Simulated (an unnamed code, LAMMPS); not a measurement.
# Glassy 83GeO2-8Al2O3-8SrO (mol %) (111 atoms) in motion, part 2 of 3

Wanted: a short trajectory of glassy 83GeO2-8Al2O3-8SrO (mol %) (111 atoms) with its pair distributions.

unnamed code; Kohn-Sham DFT, PBE, PAW (set soft_2), plane waves.

The cell: 30 Ge, 6 Al, 3 Sr and 72 O. The quench rate of 10 K/ps is orders of magnitude faster than experiment. The starting topology of bonds comes from the classical model. Only the Γ point is sampled, in a cell whose shortest periodic width is 12 Å.

So far: Starting point; The classical run that made the cell; Dynamics started at 600 K.

## Step 3: Dynamics started at 600 K (continued)

Rows from the run:

```
time (fs)  T (K)  potential (meV/atom)  conserved (meV/atom)
      0.0    600                   0.0                  0.00
      6.0    614                  -1.7                  0.04
     12.0    821                 -28.4                 -0.03
     18.0    955                 -45.9                 -0.08
     24.0    840                 -31.9                  0.00
     30.0    709                 -16.1                  0.00
     36.0    621                  -5.8                  0.01
     42.0    611                  -5.3                  0.02
     49.0    692                 -17.0                 -0.01
     55.0    744                 -24.8                 -0.01
     61.0    763                 -28.6                 -0.01
     67.0    757                 -29.3                 -0.03
     73.0    701                 -23.6                  0.01
     79.0    723                 -28.0                 -0.03
     85.0    707                 -27.4                 -0.04
     91.0    616                 -17.0                  0.01
```

Mean square displacement from the first frame to the last: Ge 0.042 Å², Al 0.061 Å², Sr 0.21 Å², O 0.11 Å².

Mean square displacement against time lag:

```
time lag (fs)  Al (Å²)  Ge (Å²)   O (Å²)  Sr (Å²)
          1.0   4.2e-5   2.2e-5   1.2e-4   3.0e-5
          2.0   1.7e-4   9.0e-5   4.7e-4   1.2e-4
          4.0   6.6e-4   3.6e-4  0.00189   4.8e-4
          8.0  0.00254  0.00141  0.00738  0.00195
         10.0  0.00385  0.00217   0.0113  0.00306
         12.0  0.00534  0.00308   0.0159  0.00444
         14.0  0.00698  0.00411   0.0210  0.00609
         16.0  0.00872  0.00524   0.0265  0.00800
         19.0   0.0114  0.00712   0.0353   0.0114
         21.0   0.0132  0.00845   0.0413   0.0140
         23.0   0.0150  0.00984   0.0474   0.0168
         25.0   0.0168   0.0113   0.0533   0.0200
         27.0   0.0184   0.0127   0.0590   0.0234
         31.0   0.0215   0.0156   0.0696   0.0310
         32.0   0.0221   0.0163   0.0721   0.0330
         34.0   0.0234   0.0178   0.0768   0.0374
         36.0   0.0246   0.0192   0.0810   0.0420
         38.0   0.0256   0.0205   0.0849   0.0468
         42.0   0.0273   0.0231   0.0913   0.0571
         44.0   0.0281   0.0243   0.0939   0.0626
         46.0   0.0289   0.0255   0.0961   0.0683
```

Over the second half of 91 fs the temperature averages 718 K with swings of 38 K r.m.s. The conserved energy stays within 0.12 meV/atom, peak to peak. From first frame to last Sr has the largest mean square displacement, 0.21 Å² at the end; the farthest move is 0.60 Å. The mean temperature of 718 K lies well off the 600 K of the input, so the thermostat hasn't yet brought the run to equilibrium. The run spans 0.09 ps, too short for its means to be equilibrium values.

## Step 4: Local order late in the run

The g(r) is a mean over the second half; what follows it is taken at the last frame.

Density 3.73 g/cm³, 15.05 Å³ an atom.

Mean of 17 frames. g(r), total and by pair (bins of 0.2 Å):

```
r (Å)  total   O-O  O-Ge  O-Al  O-Sr  Ge-Ge  Ge-Al
 1.60   0.50  0.00  1.04  1.92  0.00   0.00   0.00
 1.80   4.04  0.00  9.79  8.60  0.00   0.00   0.00
 2.00   0.34  0.00  0.75  1.05  0.00   0.00   0.00
 2.20   0.06  0.02  0.08  0.00  0.63   0.00   0.00
 2.40   0.15  0.23  0.00  0.00  1.59   0.00   0.00
 2.60   0.54  1.00  0.01  0.37  2.46   0.00   0.00
 2.80   1.36  2.92  0.12  0.07  1.83   0.05   0.53
 3.00   1.46  2.81  0.17  0.25  1.54   0.78   2.33
 3.20   1.07  1.29  0.45  0.77  0.62   2.30   3.43
 3.40   0.83  0.60  0.62  0.84  0.73   2.62   1.97
 3.60   0.83  0.66  0.89  1.15  0.72   1.11   0.14
 3.80   0.87  0.64  1.12  1.39  0.28   0.39   0.19
 4.00   0.99  0.63  1.45  1.52  0.67   0.55   0.55
 4.20   1.01  0.69  1.49  1.38  0.67   0.42   0.67
 4.40   1.11  0.57  1.72  1.67  1.60   0.74   1.04
 4.60   1.19  0.81  1.52  1.67  0.99   1.31   1.92
 4.80   1.03  1.08  0.95  0.78  1.27   1.27   1.17
 5.00   1.06  1.31  0.86  0.63  1.54   0.92   1.40
 5.20   1.04  1.37  0.71  0.56  1.45   1.27   1.13
 5.40   1.06  1.40  0.72  0.48  1.07   1.32   0.99
 5.60   1.13  1.35  0.86  0.85  0.73   1.52   1.25
 5.80   0.93  0.99  0.76  1.14  0.81   1.00   1.37
```

Bonds by pair of elements; cutoffs follow the first minimum of g(r), held within bounds set by covalent radii, and pairs that aren't listed don't count as bonded (cutoffs were set anew for this text, so counts can differ from the run's own analysis):

```
pair A-B  cutoff (Å)  bonds  mean length (Å)  spread (Å)  shortest (Å)  B about A  A about B
    O-Ge        2.27    122             1.79       0.075          1.62       1.69       4.07
    O-Al        2.33     24              1.8       0.087          1.65      0.333          4
    O-Sr        3.27     20             2.76       0.216          2.25      0.278       6.67
```

The cutoff for O-Sr falls short of the minimum of g(r), so counts run low and odd coordinations can be artefacts.

How many atoms have how many bonded neighbours:

```
element  mean   2   3   4  5  6  8
     Al     4   0   0   6  0  0  0
     Ge  4.07   0   0  28  2  0  0
      O  2.31  50  22   0  0  0  0
     Sr  6.67   0   0   0  0  2  1
```

Bond angles, per cent of each kind in bins of 5°:

```
angle (°)  O-Ge-O  O-Sr-O  Ge-O-Ge  O-Al-O  Ge-O-Sr
    50–55     0.0     5.2      0.0     0.0      0.0
    55–60     0.0     6.9      0.0     0.0      0.0
    60–65     0.0     5.2      0.0     0.0      0.0
    65–70     0.0     3.5      0.0     0.0      0.0
    70–75     0.0     1.7      0.0     0.0      0.0
    75–80     1.1     6.9      0.0     2.8      0.0
    80–85     1.6     5.2      0.0     2.8      0.0
    85–90     4.3     3.5      0.0     2.8     14.7
    90–95     4.8     1.7      0.0     2.8     11.8
   95–100     8.5    12.1      0.0     2.8      2.9
  100–105    13.3     3.5      0.0    16.7     14.7
  105–110    20.7     1.7      3.9    19.4     17.6
  110–115    18.6     8.6      3.9    16.7      0.0
  115–120    13.8     6.9      0.0    16.7      8.8
  120–125     6.4     1.7      2.0    13.9     14.7
  125–130     5.3     6.9     15.7     2.8      5.9
  130–135     0.0     3.5     23.5     0.0      2.9
  135–140     0.0     1.7      7.8     0.0      2.9
  140–145     0.5     6.9      9.8     0.0      0.0
  145–150     0.0     1.7     13.7     0.0      0.0
  150–155     0.0     0.0      3.9     0.0      2.9
  155–160     0.5     1.7      5.9     0.0      0.0
  160–165     0.5     1.7      7.8     0.0      0.0
  165–170     0.0     1.7      0.0     0.0      0.0
  170–175     0.0     0.0      2.0     0.0      0.0
```

Bond angles (no mean is given where the spread exceeds 20°):

```
  angle  count  mean (°)  spread (°)
 O-Ge-O    188       109        12.2
 O-Sr-O     58         -           -
Ge-O-Ge     51       138        14.3
 O-Al-O     36       109        11.5
Ge-O-Sr     34       109        15.8
```

Oxygen atoms by the number of network formers (Si, P, Ge, B, Al, As, Ga) bound to them:

```
network formers bound to O  O atoms  per cent
                         0        0         0
                         1        3       4.2
                         2       64      88.9
                         3        5       6.9
```

Network units: each former by its oxygen neighbours and how many of them bridge to another former:

```
former  O neighbours  bridging O  atoms
    Ge             4           3      3
    Ge             4           4     25
    Ge             5           5      2
    Al             4           4      6
```

Bond length by coordination (bonds to H left out):

```
element  coordination  atoms  mean bond length (Å)
     Ge             4     28                  1.78
     Ge             5      2                  1.88
      O             2     50                  1.77
      O             3     22                  2.11
     Sr             6      2                  2.72
     Sr             8      1                  2.82
```

Rings of the network by King's shortest-path rule, up to 12 atoms, one path for each pair of neighbours; H, halogens, alkali and alkaline-earth atoms are left out, and the last column divides by all other atoms, bonded or not:

```
ring size (atoms)  rings  per network atom
                4      1             0.009
                6      5             0.046
                8      6             0.056
               10     21             0.194
               12     25             0.231
```

The O-Ge-O angle averages 109° with a spread of 12°. 89 % of the oxygens bridge two formers (Ge and Al) and 4 % are non-bridging; 7 % join three. The commonest Ge unit has 4 oxygens, 4 of them shared with other formers (25 of 30 atoms). Rings of 12 atoms are the most common (43 % of those counted); sizes run from 4 to 12, where the search stops.

Cost of the run (unnamed code, dynamics of 91 steps, PBE, SrAl2Ge10O24, 111 atoms, k-mesh 1×1×1, cutoff 420 eV): 27 min of wall time on 4 threads of Arm Neoverse V1, shared host.

(Part 2 of 3 ends here.)

[Logs are printed without paths, hosts, clocks, repeated set-up lines and the standing remarks that a program may print on its own settings, such as how far it seeks lower states.]

[Hosts, paths, dates, database ids (printed as entryN), source tags and the programs' standing remarks are cut or masked in the printed files.]
